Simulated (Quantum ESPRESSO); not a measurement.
# CH on Zr(0001), hcp start, 2x2 cell: work function, bands and core levels, part 2 of 6

What would XPS and UPS show for CH on Zr(0001), hcp start, 2x2 cell?

Quantum ESPRESSO 7.5; DFT, PBE, plane waves, ultrasoft GBRV pseudopotentials, scalar-relativistic.

So far. Step 2 (Projected DOS and spectra): At the Fermi level the DOS is 7.38 states/eV a cell, and on the broadened curves Zr 4d holds 78 % of the total there.

## 3. Relaxing the atoms

System of this step: Zr16HC. The cell holds 18 atoms: 1 H, 1 C and 16 Zr. Cell: a = 6.460 Å, b = 6.460 Å, c = 25.005 Å, α = 90.0°, β = 90.0°, γ = 60.0°. It derives from Zr. How the cell was made: adsorbate; added: CH; site: hcp; coverage 0.25 monolayer; cell: 2x2; on one face. Regions: ad, 2 atoms (1 H and 1 C); L1, 4 atoms (4 Zr); L2, 4 atoms (4 Zr); L3, 4 atoms (4 Zr); rest, 4 atoms (4 Zr). Vacuum lies along c.

Levels and vacuum steps follow bond lengths, so the atoms are relaxed first. 8 atoms are held to stand for the bulk. A dipole correction cancels the field between unlike faces.

relax.in reads:

```
&control
  calculation = 'relax'
  prefix = 'pes'
  outdir = './tmp'
  pseudo_dir = './pp'
  tprnfor = .true.
  nstep = 45
  forc_conv_thr = 0.00117
  tefield = .true.
  dipfield = .true.
/
&system
  ibrav = 0
  nat = 18
  ntyp = 3
  ecutwfc = 40.0
  ecutrho = 200.0
  occupations = 'smearing'
  nbnd = 113
  smearing = 'fd'
  degauss = 0.00367
  edir = 3
  emaxpos = 0.98
  eopreg = 0.04
  eamp = 0.0
/
&electrons
  conv_thr = 1.1e-07
  mixing_beta = 0.3
  electron_maxstep = 120
  mixing_mode = 'local-TF'
/
&ions
/
ATOMIC_SPECIES
H 1.0080 h_pbe_v1.4.uspp.F.UPF
C 12.0110 c_pbe_v1.2.uspp.F.UPF
Zr 91.2240 zr_pbe_v1.uspp.F.UPF
CELL_PARAMETERS angstrom
 6.460000000 0.000000000 0.000000000
 3.230000000 5.594524108 0.000000000
 0.000000000 0.000000000 25.005000000
ATOMIC_POSITIONS crystal
H 0.334307377 0.333333333 0.700059988
C 0.334725051 0.333333333 0.656068786
Zr 0.000000000 0.000000000 0.610077984
Zr 0.500000000 0.000000000 0.610077984
Zr 0.000000000 0.500000000 0.610077984
Zr 0.500000000 0.500000000 0.610077984
Zr 0.833333333 0.333333333 0.506698660
Zr 0.333333333 0.333333333 0.506698660
Zr 0.833333333 0.833333333 0.506698660
Zr 0.333333333 0.833333333 0.506698660
Zr 0.000000000 0.000000000 0.403319336 0 0 0
Zr 0.500000000 0.000000000 0.403319336 0 0 0
Zr 0.000000000 0.500000000 0.403319336 0 0 0
Zr 0.500000000 0.500000000 0.403319336 0 0 0
Zr 0.833333333 0.333333333 0.299940012 0 0 0
Zr 0.333333333 0.333333333 0.299940012 0 0 0
Zr 0.833333333 0.833333333 0.299940012 0 0 0
Zr 0.333333333 0.833333333 0.299940012 0 0 0
K_POINTS automatic
6 6 1 0 0 0
```

Launch:

```bash
> OMP_NUM_THREADS=1 mpirun -n 4 pw.x -nk 4 -in relax.in > relax.out
```

What it wrote:

```text
[banner, memory and clock lines left out]
Program PWSCF v.7.5 starts

          URL

     Presently no symmetry can be used with electric field

     G-vector sticks info

     bravais-lattice index     =            0
     lattice parameter (alat)  =      12.2076  a.u.
     unit-cell volume          =    6098.4452 (a.u.)^3
     number of atoms/cell      =           18
     number of atomic types    =            3
     number of electrons       =       197.00
     number of Kohn-Sham states=          113
     kinetic-energy cutoff     =      40.0000  Ry
     charge density cutoff     =     200.0000  Ry
     scf convergence threshold =      1.1E-07
     mixing beta               =       0.3000
     number of iterations used =            8  local-TF  mixing
     energy convergence thresh.=      1.0E-04
     force convergence thresh. =      1.2E-03
     Exchange-correlation= SLA  PW   PBE  PBE
                           (   1   4   3   4   0   0   0)
     nstep                     =           45

     celldm(1)=  12.207631  celldm(2)=   0.000000  celldm(3)=   0.000000
     celldm(4)=   0.000000  celldm(5)=   0.000000  celldm(6)=   0.000000

     crystal axes: (cart. coord. in units of alat)
               a(1) = (   1.000000   0.000000   0.000000 )
               a(2) = (   0.500000   0.866025   0.000000 )
               a(3) = (   0.000000   0.000000   3.870743 )

     reciprocal axes: (cart. coord. in units 2 pi/alat)
               b(1) = (  1.000000 -0.577350  0.000000 )
               b(2) = (  0.000000  1.154701  0.000000 )
               b(3) = (  0.000000  0.000000  0.258348 )

     PseudoPot. # 1 for H  read from file:
     ./pp/h_pbe_v1.4.uspp.F.UPF
     Pseudo is Ultrasoft, Zval =  1.0
     Generated by new atomic code, or converted to UPF format
     Using radial grid of  615 points,  2 beta functions with:
                l(1) =   0
                l(2) =   0
     Q(r) pseudized with  8 coefficients,  rinner =    0.700

     PseudoPot. # 2 for C  read from file:
     ./pp/c_pbe_v1.2.uspp.F.UPF
     Pseudo is Ultrasoft + core correction, Zval =  4.0
     Generated by new atomic code, or converted to UPF format
     Using radial grid of  721 points,  4 beta functions with:
                l(1) =   0
[...]
Q(r) pseudized with  8 coefficients,  rinner =    1.100   1.100   1.100

     PseudoPot. # 3 for Zr read from file:
     ./pp/zr_pbe_v1.uspp.F.UPF
     Pseudo is Ultrasoft + core correction, Zval = 12.0
     Generated by new atomic code, or converted to UPF format
     Using radial grid of  887 points,  6 beta functions with:
[...]
l(5) =   2
                l(6) =   2
[...]
3.9204   4.0000   4.0431   4.0444   4.1955   4.3511   4.4446   4.4555
     4.5031

     the Fermi energy is     3.7138 ev

!    total energy              =   -1598.59737886 Ry
[...]
smearing contrib. (-TS)   =      -0.01465421 Ry
     internal energy E=F+TS    =   -1598.58272465 Ry

     The total energy is F=E-TS. E is the sum of the following terms:
     one-electron contribution =  -10455.40282484 Ry
     hartree contribution      =    5230.02236513 Ry
     xc contribution           =    -287.95057584 Ry
     ewald contribution        =    3914.74825951 Ry
     electric field correction =       0.00005139 Ry

     convergence has been achieved in  12 iterations

[...]
Forces acting on atoms (cartesian axes, Ry/au):

[...]
atom   17 type  3   force =     0.00117626    0.00068224    0.01904261
     atom   18 type  3   force =    -0.00116699    0.00067070    0.01905080

     Total force =     0.043827     Total SCF correction =     0.000284
     Energy error            =      2.3E-03 Ry
     Gradient error          =      2.9E-02 Ry/Bohr

     number of scf cycles    =   2
     number of bfgs steps    =   1

     energy             old  =   -1598.5950514022 Ry
     energy             new  =   -1598.5973788620 Ry

     CASE: energy            _new < energy            _old

     WARNING: bfgs curvature condition failed, Theta= 0.988
     new trust radius        =       0.0355429774 bohr
     new conv_thr            =       0.0000000256 Ry

ATOMIC_POSITIONS (crystal)
[...]
Zr               0.8336175139        0.8335949122        0.5074019141
Zr               0.3327637458        0.8336295349        0.5073998428
[...]
Zr               0.8333333330        0.8333333330        0.2999400120    0   0   0
Zr               0.3333333330        0.8333333330        0.2999400120    0   0   0

     XML data file
     NEW-OLD atomic charge density approx. for the potential

     Check: negative core charge=   -0.000001

[...]
per-process dynamical memory:   620.0 Mb

     Self-consistent Calculation

[...]
ethr =  4.65E-09,  avg # of iterations =  2.6

     negative rho (up, down):  9.668E-01 0.000E+00

     Adding external electric field

     Computed dipole along edir(3) :
        Dipole                0.1532 Ry au,          0.3894 Debye
        Dipole field          0.0003 Ry au,

        Potential amp.       -0.0286 Ry
        Total length         45.3625 bohr

     total energy              =   -1598.59952863 Ry
     estimated scf accuracy    <       0.00000823 Ry

     iteration #  7     ecut=    40.00 Ry     beta= 0.30
     Davidson diagonalization with overlap
     ethr =  4.18E-09,  avg # of iterations =  2.0

     negative rho (up, down):  9.668E-01 0.000E+00

     Adding external electric field

     Computed dipole along edir(3) :
        Dipole                0.1524 Ry au,          0.3873 Debye
        Dipole field          0.0003 Ry au,

        Potential amp.       -0.0285 Ry
        Total length         45.3625 bohr

     total energy              =   -1598.59952870 Ry
     estimated scf accuracy    <       0.00000252 Ry

     iteration #  8     ecut=    40.00 Ry     beta= 0.30
     Davidson diagonalization with overlap
```

Wall time 40 min (4 MPI ranks of Arm Neoverse V2, shared host).

The run was cut off at its time limit.

(Part 2 of 6 ends here.)

[Logs are printed without paths, hosts, clocks, repeated set-up lines and the standing remarks that a program may print on its own settings, such as how far it seeks lower states.]

[Hosts, paths, dates, database ids (printed as entryN), source tags and the programs' standing remarks are cut or masked in the printed files.]

[Maps of the electrostatic potential energy from the unnamed code leave out the sawtooth potential of an applied field or a dipole correction, so their vacuum need not be flat; work functions include it.]
